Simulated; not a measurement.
# NbC/BP/NbC: conductance against the thickness of the layer

Wanted: T(E), the conductance and its decay constant for NbC/BP/NbC. Both electrodes are NbC rock salt(111); the barrier is BP zinc blende(111) (whole bilayers). In the first transport cell, after relaxation, the nearest pair of electrode and barrier is Nb–P at 2.91 Å, at a slant, at the lower face and Nb–B at 2.62 Å, at a slant, at the upper one. All share a net of side 3.182 Å, which strains the lower electrode by +0.0 % and the barrier by -1.1 %, against typed lattice constants near PBE's. The first steps treat the bulk electrodes alone.

Method: PBE DFT, plane waves, PAW files, in the first sound run; inputs show where later runs differ.

Most raw output is cut from this account.

### 1. Starting point

It takes space group Fm-3m (No. 225, cubic). The conventional cell has a = 4.500 Å, b = 4.500 Å, c = 4.500 Å, α = 90.00°, β = 90.00°, γ = 90.00°. Nb has 6 C at 2.25 Å nearest. C has 6 Nb at 2.25 Å nearest. Farther neighbours are not listed.

### 2. The strained electrode

The electrode is held to the junction's net and relaxed along the normal; its spacing is used for the ideal lead layers.

The input, input.yaml:

```yaml
crystal:
  lattice:
    - [3.182, 0.0, 0.0]
    - [-1.591, 2.7556928348, 0.0]
    - [0.0, 0.0, 7.7941952248]
  atoms:
    - { symbol: Nb, position: [0.0, 0.0, 0.0] }
    - { symbol: C, position: [0.3333333333, 0.6666666667, 0.1666666667] }
    - { symbol: Nb, position: [0.6666666667, 0.3333333333, 0.3333333333] }
    - { symbol: C, position: [0.0, 0.0, 0.5] }
    - { symbol: Nb, position: [0.3333333333, 0.6666666667, 0.6666666667] }
    - { symbol: C, position: [0.6666666667, 0.3333333333, 0.8333333333] }
kpoints:
  mp_grid: { grid: [12, 12, 4] }
scf:
  occupations: { method: fermi_dirac, width: 0.1 }
  max_iter: 150
hamiltonian:
  xc: pbe
relax:
  f_tol: 0.01
  max_steps: 40
  cell: { fix: [a, b, angles] }
```

Launch:

```console
dft run input.yaml --threads 4 --pin off --max-ram 10240MiB --backend cpu --events-out ev --progress --plain --runs-dir out
```

Wall time 16 s (4 threads of Arm Neoverse N1, shared host); peak memory 0.45 GiB.

Relaxation path:

```tsv
step	energy less that of the first step (eV)	largest force component (eV/Å)	pressure (GPa)	volume (Å³)
1	0.0000	0.0000	-2.85	68.34
2	-0.0007	0.0000	0.65	67.54
3	-0.0042	0.0000	-1.20	67.96
4*	-0.0037	0.0000	-1.21	67.96
5	-0.0037	0.0000	-1.18	67.95
6*	-0.0037	0.0000	-1.18	67.95
```

Relaxation steps marked * repeat the geometry before them on a plane-wave basis chosen anew for their cell, so energy and pressure can jump there. Relaxation step 2 was tried and not accepted.

Forces are held to the 36 operations that the run works with; a distortion that breaks them can't arise in this run.

```tsv
cell as run	before	after	change
a (Å)	3.182	3.182	-0.0 %
b (Å)	3.182	3.182	-0.0 %
c (Å)	7.794	7.750	-0.6 %
volume (Å³/atom)	11.39	11.33	-0.6 %
```

The relaxed structure:

```xyz
6
Lattice="3.1820 0.0000 0.0000 -1.5910 2.7557 0.0000 0.0000 0.0000 7.7495" Properties=species:S:1:pos:R:3 pbc="T T T"
Nb    0.0000    0.0000    0.0000
C     0.0000    1.8371    1.2916
Nb    1.5910    0.9186    2.5832
C     0.0000    0.0000    3.8748
Nb    0.0000    1.8371    5.1663
C     1.5910    0.9186    6.4579
```

This step gave:

```yaml
free_energy: -14412.9811 eV
fermi_energy: 18.51 eV
pressure: -1.177 GPa
```

### 3. Relaxing the interfaces

System of this step: NbC/BP/NbC. The cell holds 14 atoms: 4 C, 4 Nb, 3 P and 3 B. Cell: a = 3.182 Å, b = 3.182 Å, c = 33.550 Å, α = 90.0°, β = 90.0°, γ = 120.0°. Vacuum lies along c.

Tunnelling depends exponentially on distance, so the interfaces are relaxed first. A short slab in vacuum serves: only the barrier and the layers next to it are taken over, and later cells can add or drop layers in the barrier's middle. The dipole correction removes the field that unlike faces would set up across the vacuum.

The input, input.yaml:

```yaml
crystal:
  lattice:
    - [3.182, 0.0, 0.0]
    - [-1.591, 2.7556928348, 0.0]
    - [0.0, 0.0, 33.549506661]
  atoms:
    - { symbol: C, position: [0.0, 0.0, 0.2384535809] }
    - { symbol: Nb, position: [0.33333333, 0.66666667, 0.2771734509] }
    - { symbol: C, position: [0.66666667, 0.33333333, 0.3158933209] }
    - { symbol: Nb, position: [0.0, 0.0, 0.354613191] }
    - { symbol: P, position: [0.33333333, 0.66666667, 0.4160074539] }
    - { symbol: B, position: [0.66666667, 0.33333333, 0.4357330782] }
    - { symbol: P, position: [0.66666667, 0.33333333, 0.4949099509] }
    - { symbol: B, position: [0.0, 0.0, 0.5146355751] }
    - { symbol: P, position: [0.0, 0.0, 0.5738124479] }
    - { symbol: B, position: [0.33333333, 0.66666667, 0.5935380721] }
    - { symbol: Nb, position: [0.66666667, 0.33333333, 0.645386809] }
    - { symbol: C, position: [0.0, 0.0, 0.6841066791] }
    - { symbol: Nb, position: [0.33333333, 0.66666667, 0.7228265491] }
    - { symbol: C, position: [0.66666667, 0.33333333, 0.7615464191] }
kpoints:
  mp_grid: { grid: [8, 8, 1] }
scf:
  occupations: { method: fermi_dirac, width: 0.1 }
  max_iter: 150
hamiltonian:
  xc: pbe
efield:
  axis: 3
  dipole_correction: true
relax:
  f_tol: 0.04
  max_steps: 60
output:
  forces: true
```

Wall time 34 s (4 threads); peak memory 0.74 GiB.

Step by step:

```tsv
step	energy less that of the first step (eV)	largest force component (eV/Å)
1	0.0000	2.8685
2	-1.1826	1.4011
3	-1.3733	0.6118
4	-1.4013	0.2574
5	-1.4059	0.0534
6	-1.4063	0.0019
```

Forces are held to the 6 operations that the run works with; a distortion that breaks them can't arise in this run.

The atoms that moved most (Å):

```tsv
atom	dx	dy	dz	length
Nb4	0.000	0.000	-0.242	0.242
Nb2	0.000	0.000	-0.220	0.220
Nb11	0.000	0.000	0.197	0.197
Nb13	0.000	0.000	0.168	0.168
C14	0.000	0.000	-0.146	0.146
C1	0.000	0.000	0.115	0.115
B10	0.000	0.000	0.063	0.063
P5	0.000	0.000	-0.041	0.041
```

Numbers from this step:

```
free energy               : -21947.0961 eV
Fermi energy              : 4.832 eV
work function, upper face : 6.702 eV
work function, lower face : 6.710 eV
dipole moment             : 3.75e-4 e·Å
dipole field              : 2.31e-4 V/Å
```

The largest force component on a free atom ends at 0.0019 eV/Å. The work functions of the outer faces are 6.71 and 6.70 eV.

### 4. T(E) of the junction

This step: PBE DFT, plane waves, PAW files; ballistic transmission by layer matching between semi-infinite leads.

System of this step: NbC/BP/NbC. The cell holds 36 atoms: 16 Nb, 14 C, 3 P and 3 B. Its edges and angles: a = 3.182 Å, b = 3.182 Å, c = 59.902 Å, α = 90.0°, β = 90.0°, γ = 120.0°. Regions: left electrode, 15 atoms (8 Nb and 7 C); barrier, 6 atoms (3 P and 3 B); right electrode, 15 atoms (8 Nb and 7 C). Vacuum lies along c.

The relaxed core is set between ideal electrode layers (this cell holds 6 atomic planes between the electrodes; where that differs from the relaxed slab, whole periods were copied in or cut out without a new relaxation), which the solver continues as semi-infinite leads. A wide energy window on a coarse mesh (12×12) shows where the Fermi level lies against the barrier's bands; the projected density of states shows how far the metals' states reach in.

The input, input.yaml:

```yaml
crystal:
  lattice:
    - [3.182, 0.0, 0.0]
    - [-1.591, 2.7556928348, 0.0]
    - [0.0, 0.0, 59.9021979385]
  atoms:
    - { symbol: Nb, position: [0.33333333, 0.66666667, 0.1168571478] }
    - { symbol: C, position: [0.66666667, 0.33333333, 0.1384187235] }
    - { symbol: Nb, position: [0.0, 0.0, 0.1599802991] }
    - { symbol: C, position: [0.33333333, 0.66666667, 0.1815418747] }
    - { symbol: Nb, position: [0.66666667, 0.33333333, 0.2031034504] }
    - { symbol: C, position: [0.0, 0.0, 0.224665026] }
    - { symbol: Nb, position: [0.33333333, 0.66666667, 0.2462266016] }
    - { symbol: C, position: [0.66666667, 0.33333333, 0.2677881773] }
[... 24 atom lines left out ...]
    - { symbol: C, position: [0.33333333, 0.66666667, 0.8184581253] }
    - { symbol: Nb, position: [0.66666667, 0.33333333, 0.8400197009] }
    - { symbol: C, position: [0.0, 0.0, 0.8615812765] }
    - { symbol: Nb, position: [0.33333333, 0.66666667, 0.8831428522] }
kpoints:
  mp_grid: { grid: [12, 12, 1] }
scf:
  occupations: { method: fermi_dirac, width: 0.1 }
  max_iter: 150
hamiltonian:
  xc: pbe
output:
  transmission:
    kmesh: [12, 12]
    e_range: [-2, 3]
    de: 0.1
    leads: [[6, 8], [28, 30]]
  dos: { projected: true, e_range: [-6, 5], de: 0.05 }
  write_potential: true
  write_density: true
  volumetric_format: npy
  elf: true
```

Elapsed: 5 min, on 4 threads; peak memory 3.3 GiB.

This step gave:

```
free energy                                         : -79099.7153 eV
Fermi energy                                        : 12.88 eV
level to which the leads are filled                 : 0 eV from the Fermi level
transmission at the Fermi level (a spin, zone mean) : 0.1203
channels of the lower lead                          : 1.333
channels of the upper lead                          : 1.333
potential step in the lower lead                    : 29 meV
potential step in the upper lead                    : 38.4 meV
```

One spin. Transmission, zone mean against energy, zero at the Fermi level:

```tsv
energy (eV)	transmission, zone mean
-2.00	0.0523
-1.80	0.00299
-1.70	0.00667
-1.50	0.0641
-1.30	0.0305
-1.10	0.0731
-1.00	0.0901
-0.80	0.116
-0.60	0.0978
-0.40	0.145
-0.30	0.123
-0.10	0.133
0.00	0.120
0.10	0.133
0.20	0.134
0.40	0.159
0.60	0.0620
0.80	0.0757
0.90	0.120
1.10	0.184
1.30	0.0808
1.40	0.105
1.60	0.186
1.80	0.263
2.00	0.348
2.10	0.401
2.30	0.355
2.50	0.303
2.70	0.388
2.80	0.364
3.00	0.401
```

One spin. Open channels, zone mean against energy, zero at the Fermi level:

```tsv
energy (eV)	lower lead	upper lead
-2.00	0.417	0.417
-1.80	0.292	0.292
-1.70	0.417	0.417
-1.50	0.5	0.5
-1.30	0.569	0.569
-1.10	0.771	0.771
-1.00	0.938	0.938
-0.80	0.965	0.965
-0.60	1.09	1.09
-0.40	1.01	1.01
-0.30	1.13	1.13
-0.10	1.25	1.25
0.00	1.33	1.33
0.10	1.42	1.42
0.20	1.38	1.38
0.40	1.39	1.39
0.60	1.39	1.39
0.80	1.64	1.64
0.90	1.81	1.81
1.10	1.76	1.76
1.30	1.89	1.89
1.40	1.56	1.56
1.60	1.81	1.81
1.80	2.26	2.26
2.00	2.37	2.37
2.10	2.35	2.44
2.30	1.98	1.98
2.50	1.73	1.65
2.70	1.35	1.35
2.80	1.19	1.23
3.00	1.35	1.35
```

Transmission over k1 and k2. At 0.0000 eV from the Fermi level.

Values, 12 rows by 12 columns:
```
0.017 0.052 0.230 0.068 0.068 0.230 0.052 0.017 0.001 0.088 0.088 0.001
0.032 0.230 0.330 0.089 0.191 0.089 0.330 0.230 0.032 0.088 0.000 0.088
0.038 0.068 0.089 0.057 0.139 0.139 0.057 0.089 0.068 0.038 0.088 0.088
0.032 0.068 0.191 0.139 0.157 0.506 0.157 0.139 0.191 0.068 0.032 0.001
0.017 0.230 0.089 0.139 0.506 0.231 0.231 0.506 0.139 0.089 0.230 0.017
0.002 0.052 0.330 0.057 0.157 0.231 0.001 0.231 0.157 0.057 0.330 0.052
0.017 0.017 0.230 0.089 0.139 0.506 0.231 0.231 0.506 0.139 0.089 0.230
0.032 0.001 0.032 0.068 0.191 0.139 0.157 0.506 0.157 0.139 0.191 0.068
0.038 0.088 0.088 0.038 0.068 0.089 0.057 0.139 0.139 0.057 0.089 0.068
0.032 0.088 0.000 0.088 0.032 0.230 0.330 0.089 0.191 0.089 0.330 0.230
0.017 0.001 0.088 0.088 0.001 0.017 0.052 0.230 0.068 0.068 0.230 0.052
0.002 0.017 0.032 0.038 0.032 0.017 0.002 0.017 0.032 0.038 0.032 0.017
```
Columns: k1 (b1) from -0.5 to 0.417; rows upwards: k2 (b2) from -0.5 to 0.417.

Open channels of the lower lead over k1 and k2. At 0.0000 eV from the Fermi level.

Values, 12 rows by 12 columns:
```
1.00 1.00 1.00 2.00 2.00 1.00 1.00 1.00 1.00 1.00 1.00 1.00
1.00 1.00 1.00 2.00 1.00 2.00 1.00 1.00 1.00 1.00 0.00 1.00
2.00 2.00 2.00 1.00 1.00 1.00 1.00 2.00 2.00 2.00 1.00 1.00
1.00 2.00 1.00 1.00 2.00 2.00 2.00 1.00 1.00 2.00 1.00 1.00
1.00 1.00 2.00 1.00 2.00 2.00 2.00 2.00 1.00 2.00 1.00 1.00
1.00 1.00 1.00 1.00 2.00 2.00 3.00 2.00 2.00 1.00 1.00 1.00
1.00 1.00 1.00 2.00 1.00 2.00 2.00 2.00 2.00 1.00 2.00 1.00
1.00 1.00 1.00 2.00 1.00 1.00 2.00 2.00 2.00 1.00 1.00 2.00
2.00 1.00 1.00 2.00 2.00 2.00 1.00 1.00 1.00 1.00 2.00 2.00
1.00 1.00 0.00 1.00 1.00 1.00 1.00 2.00 1.00 2.00 1.00 1.00
1.00 1.00 1.00 1.00 1.00 1.00 1.00 1.00 2.00 2.00 1.00 1.00
1.00 1.00 1.00 2.00 1.00 1.00 1.00 1.00 1.00 2.00 1.00 1.00
```
Columns: k1 (b1) from -0.5 to 0.417; rows upwards: k2 (b2) from -0.5 to 0.417.

Projected DOS an atom over height of the atomic layer and energy from the Fermi level. Layers: Nb C Nb C Nb C Nb C Nb C Nb C Nb C Nb P B P B P B Nb C Nb C Nb C Nb C Nb C Nb C Nb C Nb; projections on atoms miss part of the total, and the computed bands can run out at the top of the range; a column is the mean of 3 neighbouring layers, the last of those left over.

Ten even steps from '_' (0.06 states/eV) to '@' (1.96 states/eV), each cell a mean:
```
++::==::--____==::==::++
==::--::::____::::--..--
::::::::::____::..--::::
::........____::......::
::..::..::____::..::..::
--....__::____........--
--__....::____......__--
--__......____........--
::______..____..______::
..........____..____....
__________....__________
__________....__________
______....::::..________
..........::............
--::::::..::......::::--
==::------....::--::::==
****######::::**####****
++@@@@@@##::::##@@@@@@++
--====--++::::++--======
::::::::::::::--::::::::
..::................::..
..::::::::..::::::::::..
```
Columns: height of the atomic layer (Å) from 8.29 to 51.6 (not evenly spaced); rows upwards: energy from the Fermi level (eV) from -6 to 1.7.

Valence density in the ca plane at fractional y = 0.000, with atoms of Nb and C and B and P within 0.2 Å of it. It is the smooth field of the valence electrons, not physical close to the nuclei.

Ten steps, logarithmic in the rise over the least value, from '0' (0.0 e/Å³) to '9' (5.0 e/Å³), each cell a mean:
```
23467775432358999742111100024555555435532234
33456654333346787532333221124555444555432234
44444444444444444323445432234544223444433345
56543334555554432233456543334443111234433456
55543334554454433223455543334443212344433455
34445554444445665323344332234554334455433334
23456765333347998632222210124555555555532234
23467775422358999742111000024545566414532234
```
Columns run along c (16.0 Å, from fractional 0.32 to 0.59 of the cell), rows up along a (3.2 Å). Atoms in or near the plane, at fractional coordinates: C at (0.35, 0.00), Nb at (0.41, 0.00), B at (0.51, 0.00), P at (0.54, 0.00).

ELF in the ca plane at fractional y = 0.000, with atoms of Nb and C and B and P within 0.2 Å of it. It is the smooth field of the valence electrons, not physical close to the nuclei.

Ten even steps from '0' (0.01) to '9' (0.93), each cell a mean:
```
73111257636852222575762110000002541279810353
42332125787521232257631233432013787666768874
24642111354211145422112467875324788532368764
46752331121133236642224679997445566410135554
36752221232122246532123578996335677410246654
22442113676311134234311346663114788644578874
62221137777741222477751111210002675478844763
84111258514862212662672100000002420179800142
```
Columns run along c (16.0 Å, from fractional 0.30 to 0.57 of the cell), rows up along a (3.2 Å). Atoms in or near the plane, at fractional coordinates: C at (0.35, 0.00), Nb at (0.41, 0.00), B at (0.51, 0.00), P at (0.54, 0.00).

Electrostatic potential energy in the ca plane at fractional y = 0.000, with atoms of Nb and C and B and P within 0.2 Å of it. With pseudopotentials it is smooth inside the atoms' cores, unlike the true potential.

Ten even steps from '0' (-55 eV) to '9' (15 eV), each cell a mean:
```
89999999998423784002799999721589999961002799
99999999999878997557899999887899999985336899
99989999998899999989999888899988889998888999
99888899988899999999999876789876789999999998
99888999998899999999999877899987789999999999
99999999999889998778999988899988899987667999
99999999999646886225899999854799999973014799
89999999998302683001799999610389999850001699
```
Columns run along c (16.0 Å, from fractional 0.44 to 0.70 of the cell; values clipped at the 3rd and 97th percentile), rows up along a (3.2 Å). Atoms in or near the plane, at fractional coordinates: B at (0.51, 0.00), P at (0.54, 0.00), C at (0.60, 0.00), Nb at (0.67, 0.00).

At the Fermi level the transmission is 0.12, as a zone mean for one spin on this coarse mesh. At the Fermi level the layers of this cell's barrier hold from 0.078 to 0.20 states an eV and atom: none is empty there, through tails of the electrodes' states or through bands of its own. In the worse lead the potential repeats within 38 meV, which the program flags as too much for a lead, so G carries that doubt.

### 5. Conductance, atomic planes in the barrier 4, gap between the electrodes 7.55 Å

System of this step: NbC/BP/NbC. The cell holds 34 atoms: 16 Nb, 14 C, 2 P and 2 B. Cell: a = 3.182 Å, b = 3.182 Å, c = 57.257 Å, α = 90.0°, β = 90.0°, γ = 120.0°. Regions: left electrode, 15 atoms (8 Nb and 7 C); barrier, 4 atoms (2 P and 2 B); right electrode, 15 atoms (8 Nb and 7 C). Vacuum lies along c.

The conductance needs T(E) within ten thermal energies of the Fermi level, on steps under 1.5 kT, and a finer mesh (30×30), since the current can rest on few wavevectors.

The input, input.yaml:

```yaml
crystal:
  lattice:
    - [3.182, 0.0, 0.0]
    - [-1.591, 2.7556928348, 0.0]
    - [0.0, 0.0, 57.256953315]
  atoms:
    - { symbol: Nb, position: [0.33333333, 0.66666667, 0.1222558937] }
    - { symbol: C, position: [0.66666667, 0.33333333, 0.1448136041] }
    - { symbol: Nb, position: [0.0, 0.0, 0.1673713145] }
    - { symbol: C, position: [0.33333333, 0.66666667, 0.1899290249] }
    - { symbol: Nb, position: [0.66666667, 0.33333333, 0.2124867354] }
    - { symbol: C, position: [0.0, 0.0, 0.2350444458] }
    - { symbol: Nb, position: [0.33333333, 0.66666667, 0.2576021562] }
    - { symbol: C, position: [0.66666667, 0.33333333, 0.2801598666] }
[... 22 atom lines left out ...]
    - { symbol: C, position: [0.0, 0.0, 0.8100709751] }
    - { symbol: Nb, position: [0.33333333, 0.66666667, 0.8326286855] }
    - { symbol: C, position: [0.66666667, 0.33333333, 0.8551863959] }
    - { symbol: Nb, position: [0.0, 0.0, 0.8777441063] }
kpoints:
  mp_grid: { grid: [12, 12, 1] }
scf:
  occupations: { method: fermi_dirac, width: 0.1 }
  max_iter: 150
hamiltonian:
  xc: pbe
output:
  transmission:
    kmesh: [30, 30]
    e_range: [-0.26, 0.27]
    de: 0.0375
    leads: [[6, 8], [26, 28]]
```

Run time: 5.6 min. Hardware: 4 threads; peak memory 2.6 GiB.

Numbers from this step:

| Property | Result |
| --- | --- |
| free energy | -78187.3830 eV |
| Fermi energy | 13.02 eV |
| transmission at the Fermi level (a spin, zone mean) | 0.2638 |
| channels of the lower lead | 1.273 |
| channels of the upper lead | 1.273 |
| potential step in the lower lead | 29.3 meV |
| ballistic conductance of the lower lead | 1.12e15 S/m² |
| potential step in the upper lead | 38.8 meV |
| ballistic conductance of the upper lead | 1.12e15 S/m² |
| junction conductance | 2.35e14 S/m² |
| error estimates by source, in the log's order | 0.3, 0.8, 8.4, 39.8, 0 % |
| resistance-area product beyond the leads | 0.003358 Ω um² |

One spin. The transmission, zone mean by energy, zero at the Fermi level:

```tsv
energy (eV)	transmission, zone mean
-0.260	0.264
-0.223	0.256
-0.185	0.258
-0.147	0.255
-0.110	0.275
-0.072	0.272
-0.035	0.265
0.003	0.264
0.040	0.264
0.077	0.276
0.115	0.275
0.152	0.268
0.190	0.266
0.228	0.256
0.265	0.259
```

One spin. Open channels, zone mean against energy, zero at the Fermi level:

```tsv
energy (eV)	lower lead	upper lead
-0.260	1.13	1.13
-0.223	1.13	1.13
-0.185	1.12	1.12
-0.147	1.21	1.21
-0.110	1.25	1.25
-0.072	1.25	1.25
-0.035	1.26	1.26
0.003	1.27	1.27
0.040	1.25	1.25
0.077	1.27	1.27
0.115	1.27	1.27
0.152	1.27	1.27
0.190	1.29	1.29
0.228	1.36	1.33
0.265	1.39	1.39
```

Transmission over k1 and k2. At 0.0025 eV from the Fermi level.

Ten even steps from '0' (0.000) to '9' (0.792), each cell a mean:
```
001361043310542100011002000200
123682053243157432111000000111
257884125445125876520000000001
001244207988822343100000000000
223411115853563111133222000002
333347453852168154763333000000
023249768228293177686334000010
101549622823484239237845001201
253117742455466256234871126200
026631267747700149474840248300
002774224123401002332331248620
001484215935482100763596124751
100272116846376244575635641244
210231055961193359433912794511
001100043387565137352275794341
200000033237857178154656694333
320000033345211157424841121543
000000000000123313878961233210
100000000001467741366661257764
211000000011234674153235038643
000100010011000135302334017410
000220032002200001320133003200
```
Columns: k1 (b1) from -0.5 to 0.467; rows upwards: k2 (b2) from -0.5 to 0.467.

G = 2.4e14 S/m² (1/G = 0.00425 Ω µm²). The largest error estimate is 40 %, from the leads' potential steps. In the worse lead the potential repeats within 39 meV, which the program flags as too much for a lead, so G carries that doubt. By hand, Landauer's formula with T at one energy: G = (e²/h) ΣT / A = 3.874e-5 S × 0.528 / 8.769 Å² = 2.3e14 S/m², with T summed over both spins. The printed value averages T over the Fermi window and is 1.0 times this.

(Part 1 of 3 ends here.)

[Logs are printed without paths, hosts, clocks, repeated set-up lines and the standing remarks that a program may print on its own settings, such as how far it seeks lower states.]

[Hosts, paths, dates, database ids (printed as entryN), source tags and the programs' standing remarks are cut or masked in the printed files.]
